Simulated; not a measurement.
# What other settings do to the phonons of NiTe2 monolayer (1T)

Wanted: the effect of changed and faulty phonon settings on NiTe2 monolayer (1T).

Method: DFT PBEsol, scalar-relativistic, plane waves, PAW.

### 1. Starting point

The cell holds 3 atoms: 1 Ni and 2 Te. Cell: a = 3.676 Å, b = 3.676 Å, c = 30.424 Å, α = 90.0°, β = 90.0°, γ = 120.0°. Vacuum lies along c.

### 2. Modes at Γ

The cell comes from relaxations at this level that are not shown. The zone centre comes first: it holds the modes that light can see, as far as symmetry allows. No field response is asked, since the mesh shows no gap.

input.yaml reads:

```yaml
crystal:
  lattice:
    - [3.6759834313, 0.0, 0.0]
    - [-1.8379917157, 3.1834950354, 0.0]
    - [0.0, 0.0, 30.424]
  atoms:
    - { symbol: Ni, position: [0.0, 0.0, 0.328687878] }
    - { symbol: Te, position: [0.3333333333, 0.6666666667, 0.3742555582] }
    - { symbol: Te, position: [0.6666666667, 0.3333333333, 0.2831201978] }
  periodic: [true, true, false]
kpoints:
  mp_grid: { grid: [15, 15, 1] }
hamiltonian:
  xc: pbesol
scf:
  occupations: { method: methfessel_paxton, width: 0.15 }
output:
  eigenvalues: true
phonons:
  method: dfpt
```

Launch:

```console
> dft run input.yaml --threads 8 --pin off --max-ram 14336MiB --backend cpu --events-out ev --progress --plain --runs-dir out
```

Numbers of over 12 decimals in the logs are rounded to 6 here.

Output:

```text
Warning: crystal.symmetry: narrowed to the stabiliser of the run's FFT grids — unitary ops 12 → 6. A phonons.method: dfpt run fills in the rows of the dynamical matrix that it does not solve by its symmetry operations, which is exact only for operations that map its FFT grids onto themselves: filled in by any other, the frequencies could depend on the order in which like atoms are typed, or, by more than the grids' own error, on where the crystal sits among the grids' points. Excluded: 6 operations. The run can therefore solve more perturbations, solve them on more k-points, or both, and cost more. [rest of the remark cut]
Engine: dft, aarch64-unknown-linux-gnu
Pseudopotentials: kind: paw
Pseudopotential: Ni, paw, valence charge 18, recommended cutoff 420 eV (normal), Ni.paw
Pseudopotential: Te, paw, valence charge 16, recommended cutoff 420 eV (normal), Te.paw
Functional definition: PBEsol
  exchange = pbesol_x
  correlation = pbesol_c
Crystal: 3 atoms, lattice volume = 356.036 Å³
Basis set: ecut = 420 eV, 6965 PW (Γ), exchange–correlation on 50×50×432 points (8 copies of the dense FFT grid, shifted against one another)
Bands: 30, of which v1, the nominal top of the filled ones, is band 25 counted from 1 (24 counted from 0)
Symmetry: 12 space group operations
k-points: 64 of 225 (irreducible under 2 space group operations, time reversal used)
Non-local potential: Ni, projectors of the file, l = 0: 3, l = 1: 2, l = 2: 3, l = 3: 1
Non-local potential: Te, projectors of the file, l = 0: 2, l = 1: 2, l = 2: 2, l = 3: 2
PAW form: soft (Blöchl's): semilocal exchange-correlation on the pseudo side does not see the compensation charge
PAW frozen core: Ni, regenerated for the run's functional, and the local potential with it (the file was generated under x = pbe(κ = 0.804, μ = 0.219515), c = pbe(β = 0.066725))
PAW frozen core: Te, regenerated for the run's functional, and the local potential with it (the file was generated under x = pbe(κ = 0.804, μ = 0.219515), c = pbe(β = 0.066725))
PAW one-centre angular grid: Ni, 590 points (default); XC on 64 Gauss nodes
PAW one-centre angular grid: Te, 590 points (default); XC on 64 Gauss nodes
Initial density: superposition of atomic densities (neutral atoms: chi_scale 0, normalization atom), corrected by the library's trained network
Initial wavefunctions: pseudopotential atomic-orbital guess
Functional: x = pbesol(κ = 0.804, μ = 0.123457), c = pbesol(β = 0.046)
SCF iter   1: F=—  HF=-19608.414366 eV  |F-HF|=—  |Δ(HF+E_count)|=         —  Δρ=7.11e-3  dr2=1.28e-1  ethr=1.77e-3  ⟨swp⟩=14.5  Hψ=13042  notcnv=0
preconditioner: auto → LDOS  [metal: Δε(μ)=0.039 eV  Ē_g=7.833 eV  σ=0.150 eV  W_gap=0.22  n_scr=18 (ndim 8)  ℏωp=9.2 eV  f_vac=0.774  D(μ)=1.85/eV (n_scr^D=8)  β→1.0]
SCF iter   2: F=—  HF=-19608.398323 eV  |F-HF|=—  |Δ(HF+E_count)|=   1.60e-2  S|Δr|=    0.00e0  Δρ=4.08e-3  dr2=3.11e-2  ethr=2.55e-4  ⟨swp⟩=4.0  Hψ=5413  notcnv=0  defer=7
SCF iter   3: F=—  HF=-19608.396914 eV  |F-HF|=—  |Δ(HF+E_count)|=   1.41e-3  S|Δr|=    0.00e0  Δρ=1.48e-3  dr2=5.81e-3  ethr=6.23e-5  ⟨swp⟩=2.9  Hψ=4060  notcnv=0  defer=7
SCF iter   4: F=—  HF=-19608.398044 eV  |F-HF|=—  |Δ(HF+E_count)|=   1.13e-3  S|Δr|=    0.00e0  Δρ=4.05e-4  dr2=7.69e-4  ethr=1.16e-5  ⟨swp⟩=3.0  Hψ=3031  notcnv=0  defer=7
SCF iter   5: F=—  HF=-19608.398341 eV  |F-HF|=—  |Δ(HF+E_count)|=   2.96e-4  S|Δr|=    0.00e0  Δρ=6.93e-5  dr2=1.16e-5  ethr=1.54e-6  ⟨swp⟩=2.9  Hψ=3275  notcnv=0  defer=7
SCF iter   6: F=—  HF=-19608.398467 eV  |F-HF|=—  |Δ(HF+E_count)|=   1.27e-4  S|Δr|=    0.00e0  Δρ=2.03e-5  dr2=1.34e-6  ethr=2.33e-8  ⟨swp⟩=3.9  Hψ=4677  notcnv=0  defer=7
SCF iter   7: F=—  HF=-19608.398521 eV  |F-HF|=—  |Δ(HF+E_count)|=   5.36e-5  S|Δr|=    0.00e0  Δρ=7.30e-6  dr2=1.82e-7  ethr=2.68e-9  ⟨swp⟩=3.2  Hψ=3672  notcnv=0  defer=7
SCF iter   8: F=—  HF=-19608.398523 eV  |F-HF|=—  |Δ(HF+E_count)|=   1.89e-6  S|Δr|=    0.00e0  Δρ=3.95e-6  dr2=5.97e-8  ethr=3.64e-10  ⟨swp⟩=3.0  Hψ=3194  notcnv=0  defer=7
SCF iter   9: F=—  HF=-19608.398523 eV  |F-HF|=—  |Δ(HF+E_count)|=   7.88e-8  S|Δr|=    0.00e0  Δρ=1.17e-6  dr2=5.50e-9  ethr=1.19e-10  ⟨swp⟩=1.7  Hψ=2296  notcnv=0  defer=7
SCF iter  10: F=—  HF=-19608.398523 eV  |F-HF|=—  |Δ(HF+E_count)|=   2.74e-9  S|Δr|=    0.00e0  Δρ=5.53e-8  dr2=2.87e-11  ethr=1.10e-11  ⟨swp⟩=2.7  Hψ=2994  notcnv=0  defer=7
SCF iter  11: F=-19608.398523 eV  HF=-19608.398523 eV  |F-HF|=7.28e-12  |Δ(HF+E_count)|=  5.97e-10  S|Δr|=    0.00e0  Δρ=4.23e-8  dr2=5.57e-12  ethr=1.00e-12  ⟨swp⟩=17.2  Hψ=14462  notcnv=0
SCF 1 converged in 11 iterations: F = -19608.398523 eV  dr2 = 5.57e-12
  greatest PAW one-centre occupation: 1.001 electrons in one spin orbital (limit 2), on the Ni atom at site 0 (counted from 0), in its partial waves of l = 1
DFPT response loops at Γ: preconditioner auto → none (partly filled bands, converged f_vac=0.773); β = 0.50; Broyden in place of MSR1
SCF converged after 11 iterations
Stability not checked: this state was not tested for a lower state beside it, because cold or Methfessel-Paxton smearing, or corrected tetrahedra, fill the levels in a way that the test cannot read (fill_not_monotonic; see scf.lower_state_search)
Free energy (F): -19608.398523 eV
Harris-Foulkes:  -19608.398523 eV  (|F-HF|=7.28e-12)
Internal energy: -19608.397110 eV  (E = F + TS)
E sigma→0 (E₀):  -19608.398170 eV
Entropy (-TS):   -0.001413 eV (-0.471 meV/atom)
Fermi energy:    -4.531274 eV
--- Per-component energies (eV) ---
  E_band       = -1660.574854
  E_kinetic    = 647.677527
  E_local      = -126728.417842  (includes V_loc(G=0)·N_el)
  E_nonlocal   = 21.872104
  E_hartree    = 63001.920677
  E_xc         = -331.952464
  E_vxc        = -318.620744  (∫ρ·V_xc dr)
  E_paw        = -10766.048931  (= ΣΔE_a)
  E_vpaw       = -1286.927736  (= ΣTr[D̂ρ^β])
  E_aug_tail   = 0.000034  (compensation charges beyond the density's cutoff)
  E_ewald      = 54545.604866
  E_core_change = 0.946919  (= ΣΔE_core)
  E_smearing   = -0.001413  (= −TS)
  E_closure    = -0.000000  (closes the sum)
  Σ components = -19608.398523   (vs F -19608.398523, Δ=0.00e0)
--- Band table (eV; the first three rows and the last of 64) ---
  k-point 0: bands = [... 21 lower, -6.4152, -5.5398, -3.8316, -3.8316, -2.6349, -2.6349, -0.6601 (-0.6616°), -0.3431, ... 1 higher]
  k-point 1: bands = [... 21 lower, -6.4419, -5.4567, -4.2291, -3.9722, -2.9866, -2.6572, -0.5777 (-0.5793°), -0.2712, ... 1 higher]
  k-point 2: bands = [... 21 lower, -6.5341, -5.2772, -5.0106, -4.3297, -3.7073, -2.7248, -0.3687 (-0.3703°), -0.1057, ... 1 higher]
  k-point 63: bands = [... 21 lower, -6.8167, -6.6937, -6.4484, -5.7527, -4.6094, -3.5673, 0.1413, 0.6505, ... 1 higher]
  ° read free of the cell's end (the report's vacuum.weakly_bound_levels)
--- Phonons (Γ-DFPT): 6 representative perturbations + reference, on 64 of 225 k-points (Σ response iterations 31) ---
  ASR residual: 1.273e-4 → 0.000e0 eV/Å²; symmetrization residual: 4.232e-5 eV/Å²
  The last average, over the group as it would stand without the narrowing to the FFT grids, took up to 4.406e-7 eV/Å² of the zone centre's force constants
  ASR residual per site (eV/Å²): 1.27e-4 6.68e-5 6.75e-5
  Γ frequencies (cm⁻¹): 0.00 0.00 0.00 108.28 108.28 148.95 233.68 233.68 243.19
  non-analytic LO–TO correction: not included (Born effective charges unavailable; polar crystals: no LO–TO splitting at Γ)
```

Run time: 1.7 min. Hardware: 8 threads of Arm Neoverse V1, shared host; peak memory 2.7 GiB.

Reading the cycles: dr2 is the Hartree energy of the density residual (eV), the measure of convergence; HF is the Harris–Foulkes estimate of the energy, which meets the free energy F at convergence.

This run has no spin polarisation, although Ni can carry a moment.

This step gave:

```yaml
gap_on_the_k_mesh: 0 eV
sum_rule_residual_before_enforcement: 1.27e-4 eV/Å²
point_group: -3m
area_per_atom: 3.901 Å²
highest_optical_mode_at_the_zone_centre_no_lo_to_term: 243.2 cm⁻¹
lowest_optical_zone_centre_mode: 108.3 cm⁻¹
```

Patterns of degenerate modes are one choice out of their space. Modes at Γ, with each element's share of the kinetic energy:

```
mode  frequency (cm⁻¹)  symmetry  Ni %  Te %
   1               0.0  acoustic    19    81
   2               0.0  acoustic    19    81
   3               0.0  acoustic    19    81
   4             108.3        Eg     0   100
   5             108.3        Eg     0   100
   6             148.9       A1g     0   100
   7             233.7        Eu    81    19
   8             233.7        Eu    81    19
   9             243.2       A2u    81    19
```

Displacements in mode 5 (108.3 cm⁻¹), the largest set to 1:
```
Ni1  0.00  0.00  0.00
Te2 -1.00 -0.44  0.00
Te3  1.00  0.44  0.00
```

Displacements in mode 6 (148.9 cm⁻¹), the largest set to 1:
```
Ni1  0.00  0.00  0.00
Te2  0.00  0.00  1.00
Te3  0.00  0.00 -1.00
```

Before it was imposed, the acoustic sum rule was missed by 1.3e-4 eV/Å². Small misses are needed for a sound result but don't prove that mesh and cutoff are converged. The lowest optical mode is real, 108 cm⁻¹.

### 3. Response at finite wavevector

Stability and thermal properties need the whole zone. Linear response on a 3×3×1 q mesh gives force constants as far as a supercell of that size would.

input.yaml, as its differences from that of step 2:

```diff
@@ -20 +20,10 @@
   method: dfpt
+  qmesh: [3, 3, 1]
+  temperatures: { t_max: 1000, t_step: 50 }
+  qpath:
+    path:
+      - [0.0, 0.0, 0.0]
+      - [0.5, 0.0, 0.0]
+      - [0.33333333, 0.33333333, 0.0]
+      - [0.0, 0.0, 0.0]
+    npoints: 10
```

Output:

```text
[...]
Crystal: 3 atoms, lattice volume = 356.036 Å³
Basis set: ecut = 420 eV, 6965 PW (Γ), exchange–correlation on 50×50×432 points (8 copies of the dense FFT grid, shifted against one another)
Bands: 30, of which v1, the nominal top of the filled ones, is band 25 counted from 1 (24 counted from 0)
Symmetry: 12 space group operations
k-points: 27 of 225 (irreducible under 6 space group operations, time reversal used)
[...]
SCF iter   1: F=—  HF=-19608.414706 eV  |F-HF|=—  |Δ(HF+E_count)|=         —  Δρ=7.08e-3  dr2=1.27e-1  ethr=1.77e-3  ⟨swp⟩=14.1  Hψ=5406  notcnv=0
[...]
SCF iter  11: F=-19608.398523 eV  HF=-19608.398523 eV  |F-HF|=2.18e-11  |Δ(HF+E_count)|=  5.24e-10  S|Δr|=    0.00e0  Δρ=2.74e-8  dr2=1.48e-12  ethr=1.00e-12  ⟨swp⟩=16.6  Hψ=6087  notcnv=0
SCF 1 converged in 11 iterations: F = -19608.398523 eV  dr2 = 1.48e-12
[...]
phonons: the bands overlap, so this run is a metal and interpolates without the dipole-dipole term. If the crystal is really an insulator or semiconductor, its LO-TO splitting is missing
NSCF: frozen V_eff on 27 k-points
[...]
DFPT response loops at q = (0, 0, 0) (fractional): preconditioner auto → none (partly filled bands, converged f_vac=0.773); β = 0.50; Broyden in place of MSR1
[...]
SCF converged after 11 iterations
[...]
Free energy (F): -19608.398523 eV
[...]
Internal energy: -19608.397110 eV  (E = F + TS)
E sigma→0 (E₀):  -19608.398170 eV
Entropy (-TS):   -0.001413 eV (-0.471 meV/atom)
Fermi energy:    -4.531275 eV
[...]
--- Band table (eV; the first three rows and the last of 27) ---
  k-point 0: bands = [... 21 lower, -6.4152, -5.5398, -3.8316, -3.8316, -2.6349, -2.6349, -0.6601 (-0.6616°), -0.3431, ... 1 higher]
  k-point 1: bands = [... 21 lower, -6.4419, -5.4567, -4.2291, -3.9722, -2.9866, -2.6572, -0.5777 (-0.5793°), -0.2712, ... 1 higher]
  k-point 2: bands = [... 21 lower, -6.5341, -5.2772, -5.0106, -4.3297, -3.7073, -2.7248, -0.3687 (-0.3703°), -0.1057, ... 1 higher]
  k-point 26: bands = [... 21 lower, -7.5504, -6.8475, -6.2541, -6.2541, -4.2823, -4.2823, -0.2256, 1.8085, ... 1 higher]
  ° read free of the cell's end (the report's vacuum.weakly_bound_levels)
--- Phonons (Γ-DFPT): 6 representative perturbations + reference (Σ response iterations 27) ---
  ASR residual: 8.624e-5 → 0.000e0 eV/Å²; symmetrization residual: 1.333e-5 eV/Å²
[...]
ASR residual per site (eV/Å²): 8.62e-5 2.28e-5 1.52e-5
  Γ frequencies (cm⁻¹): 0.00 0.00 0.00 108.28 108.28 148.95 233.68 233.68 243.19
--- Phonons (arbitrary-q DFPT): 3 irreducible q on the 3×3×1 mesh ---
  q = [0.0000, 0.0000, 0.0000] (star 1, of the zone-centre solve; hermiticity 2.57e-6, symmetrization 2.21e-10, taken by the last average 4.44e-7): -0.00 -0.00 0.00 108.28 108.28 148.95 233.68 233.68 243.19
  q = [0.0000, 0.3333, 0.0000] (star 6, 9 solved perturbations on 120 of 225 k-point pairs; hermiticity 1.52e-6, symmetrization 6.97e-10, taken by the last average 1.08e-6): 43.50 57.58 83.04 102.21 106.18 128.53 234.12 236.38 240.50
  q = [0.3333, 0.3333, 0.0000] (star 2, 6 solved perturbations in 498 linear systems a pass and spin channel, the states on 120 of 225 k-point pairs; hermiticity 1.44e-6, symmetrization 6.58e-7, taken by the last average 3.38e-7): 52.25 83.79 83.79 90.91 90.91 120.06 238.00 238.00 239.39
  sum rule: each row above includes the acoustic sum rule's correction from the zone centre's row sums; it moved no ω² by more than (0.63 cm⁻¹)²
  mesh force constants: q→R imaginary residual 0.00e0; ASR residual 8.624e-5 → 0.000e0 eV/Å²; symmetrization residual 7.105e-15 eV/Å²
  interpolated dispersion: 31 rows × 9 modes
  density of states and harmonic sums: on the 21×21×1 q-mesh, interpolated from the force constants of a 3×3×1 supercell (no non-analytic term)
  largest difference from the sums on the solved wave vectors: F 9.42e-2 eV, S 1.22e-4 and C_V 2.81e-5 eV/K
  zero-point energy: 0.075838 eV/cell   skipped modes (ω ≤ 0): 3   left out of the sums: 7.56e-4 of the cell's modes: C_V's classical limit lies that fraction below 3 k_B per atom; for a crystal, a wire or a layer, F and S can be off by more, and a phonons.interpolated_qmesh denser along its periods is the remedy for the sampling
```

The job ended after 6 min (8 threads; peak memory 3.5 GiB).

This step gave:

- sum-rule residual before enforcement: 8.62e-5 eV/Å²
- lowest frequency on the path: 0 cm⁻¹
- highest frequency on the path or at a solved wavevector: 244 cm⁻¹
- mean frequency: 136 cm⁻¹
- lowest mode on the q mesh (acoustic modes at Γ apart): 43.5 cm⁻¹
- zero-point energy per atom: 25.28 meV
- heat capacity at 300 K: 23.82 J/(mol atoms K)
- vibrational entropy at 300 K: 40.63 J/(mol atoms K)
- edges of the widest gap between branches, on path and mesh: 149, 232.1 cm⁻¹

Frequencies (cm⁻¹) solved at each irreducible wavevector; negative means imaginary. Frequencies by wavevector, by row:

```
q in reciprocal lattice units  star  mode 1  mode 2  mode 3  mode 4  mode 5  mode 6  mode 7  mode 8  mode 9
                        0 0 0     1       0       0       0   108.3   108.3   148.9   233.7   233.7   243.2
                   0 0.3333 0     6    43.5    57.6      83   102.2   106.2   128.5   234.1   236.4   240.5
              0.3333 0.3333 0     2    52.2    83.8    83.8    90.9    90.9   120.1     238     238   239.4
```

Symmetry leaves 3 wavevectors to solve. The lowest mode among them, the acoustic zeros apart, lies at q = (0, 0.333, 0) and is real, 43.5 cm⁻¹.

### 4. Test: another q mesh

The change under test: another q mesh. The response couples k to k + q. Against the base run the input also has a cap on SCF iterations.

input.yaml, as its differences from that of step 3:

```diff
@@ -16,2 +16,3 @@
   occupations: { method: methfessel_paxton, width: 0.15 }
+  max_iter: 90
 output:
@@ -20,3 +21,3 @@
   method: dfpt
-  qmesh: [3, 3, 1]
+  qmesh: [5, 5, 3]
   temperatures: { t_max: 1000, t_step: 50 }
```

Output:

```text
Error: invalid value for `phonons.qmesh`: entry 3 is 3, along the vector that a slab does not repeat; type 1
```

It took 0.12 s on 8 threads; peak memory 0.1 GiB.

The program refused the input before any cycle.

The program's message: “Error: invalid value for `phonons.qmesh`: entry 3 is 3, along the vector that a slab does not repeat; type 1”

The fault put into the input: a q mesh that the k mesh doesn't hold.

### 5. Test: a typed displacement of 0.08 Å

The change under test: a typed displacement of 0.08 Å. A short step drowns in force noise and a long one picks up anharmonic terms. Against the base run the input also has finite displacements, to which this key belongs, in place of linear response, in a 2×2×1 supercell and a 16×16×1 k mesh.

input.yaml, the sections that differ from step 4:

```yaml
kpoints:
  mp_grid: { grid: [16, 16, 1] }
scf:
  occupations: { method: methfessel_paxton, width: 0.15 }
phonons:
  method: fd
  supercell: [2, 2, 1]
  temperatures: { t_max: 1000, t_step: 50 }
  qpath:
    path:
      - [0.0, 0.0, 0.0]
      - [0.5, 0.0, 0.0]
      - [0.33333333, 0.33333333, 0.0]
      - [0.0, 0.0, 0.0]
    npoints: 10
  amplitude: 0.08
# crystal, hamiltonian, output: as in step 4
```

Output:

```text
Engine: dft, aarch64-unknown-linux-gnu
Pseudopotentials: kind: paw
Pseudopotential: Ni, paw, valence charge 18, recommended cutoff 420 eV (normal), Ni.paw
Pseudopotential: Te, paw, valence charge 16, recommended cutoff 420 eV (normal), Te.paw
Functional definition: PBEsol
  exchange = pbesol_x
  correlation = pbesol_c
Crystal: 12 atoms, lattice volume = 1424.144 Å³
Basis set: ecut = 420 eV, 27941 PW (Γ), exchange–correlation on 100×100×432 points (8 copies of the dense FFT grid, shifted against one another)
Bands: 120, of which v1, the nominal top of the filled ones, is band 100 counted from 1 (99 counted from 0)
Symmetry: 48 space group operations
k-points: 10 of 64
Non-local potential: Ni, projectors of the file, l = 0: 3, l = 1: 2, l = 2: 3, l = 3: 1
Non-local potential: Te, projectors of the file, l = 0: 2, l = 1: 2, l = 2: 2, l = 3: 2
PAW form: soft (Blöchl's): semilocal exchange-correlation on the pseudo side does not see the compensation charge
PAW frozen core: Ni, regenerated for the run's functional, and the local potential with it (the file was generated under x = pbe(κ = 0.804, μ = 0.219515), c = pbe(β = 0.066725))
PAW frozen core: Te, regenerated for the run's functional, and the local potential with it (the file was generated under x = pbe(κ = 0.804, μ = 0.219515), c = pbe(β = 0.066725))
PAW one-centre angular grid: Ni, 590 points (default); XC on 64 Gauss nodes
PAW one-centre angular grid: Te, 590 points (default); XC on 64 Gauss nodes
Initial density: handed on by an earlier stage of this run
Initial wavefunctions: those handed on with the density
Functional: x = pbesol(κ = 0.804, μ = 0.123457), c = pbesol(β = 0.046)
SCF iter   1: F=—  HF=-78433.585801 eV  |F-HF|=—  |Δ(HF+E_count)|=         —  Δρ=1.23e-7  dr2=1.44e-10  ethr=5.00e-12  ⟨swp⟩=3.3  Hψ=2939  notcnv=0
preconditioner: auto → LDOS  [metal: Δε(μ)=0.077 eV  Ē_g=7.826 eV  σ=0.150 eV  W_gap=0.42  n_scr=174 (ndim 8)  ℏωp=9.2 eV  f_vac=0.773  D(μ)=7.14/eV (n_scr^D=8)  β→1.0]
SCF iter   2: F=-78433.585801 eV  HF=-78433.585801 eV  |F-HF|=3.84e-9  |Δ(HF+E_count)|=   1.05e-9  S|Δr|=    0.00e0  Δρ=1.17e-7  dr2=1.14e-10  ethr=1.00e-12  ⟨swp⟩=7.5  Hψ=4902  notcnv=0
SCF 1 converged in 2 iterations: F = -78433.585801 eV  dr2 = 1.14e-10
[...]
phonons: the bands overlap, so this run is a metal and interpolates without the dipole-dipole term. If the crystal is really an insulator or semiconductor, its LO-TO splitting is missing
Symmetry: 2 space group operations
k-points: 21 of 64 (time reversal used)
[...]
SCF 2 converged in 11 iterations: F = -78433.551809 eV  dr2 = 5.57e-11
[...]
Symmetry: 6 space group operations
k-points: 10 of 64 (time reversal used)
[...]
SCF 3 converged in 12 iterations: F = -78433.552536 eV  dr2 = 2.39e-11
[...]
```

The job ended after 2 min (8 threads; peak memory 7.1 GiB).

The run was cut off at its time limit.

The program's message: “Warning: RAYON”

(Part 1 of 2 ends here.)

[Logs are printed without paths, hosts, clocks, repeated set-up lines and the standing remarks that a program may print on its own settings, such as how far it seeks lower states.]

[Hosts, paths, dates, database ids (printed as entryN), source tags and the programs' standing remarks are cut or masked in the printed files.]
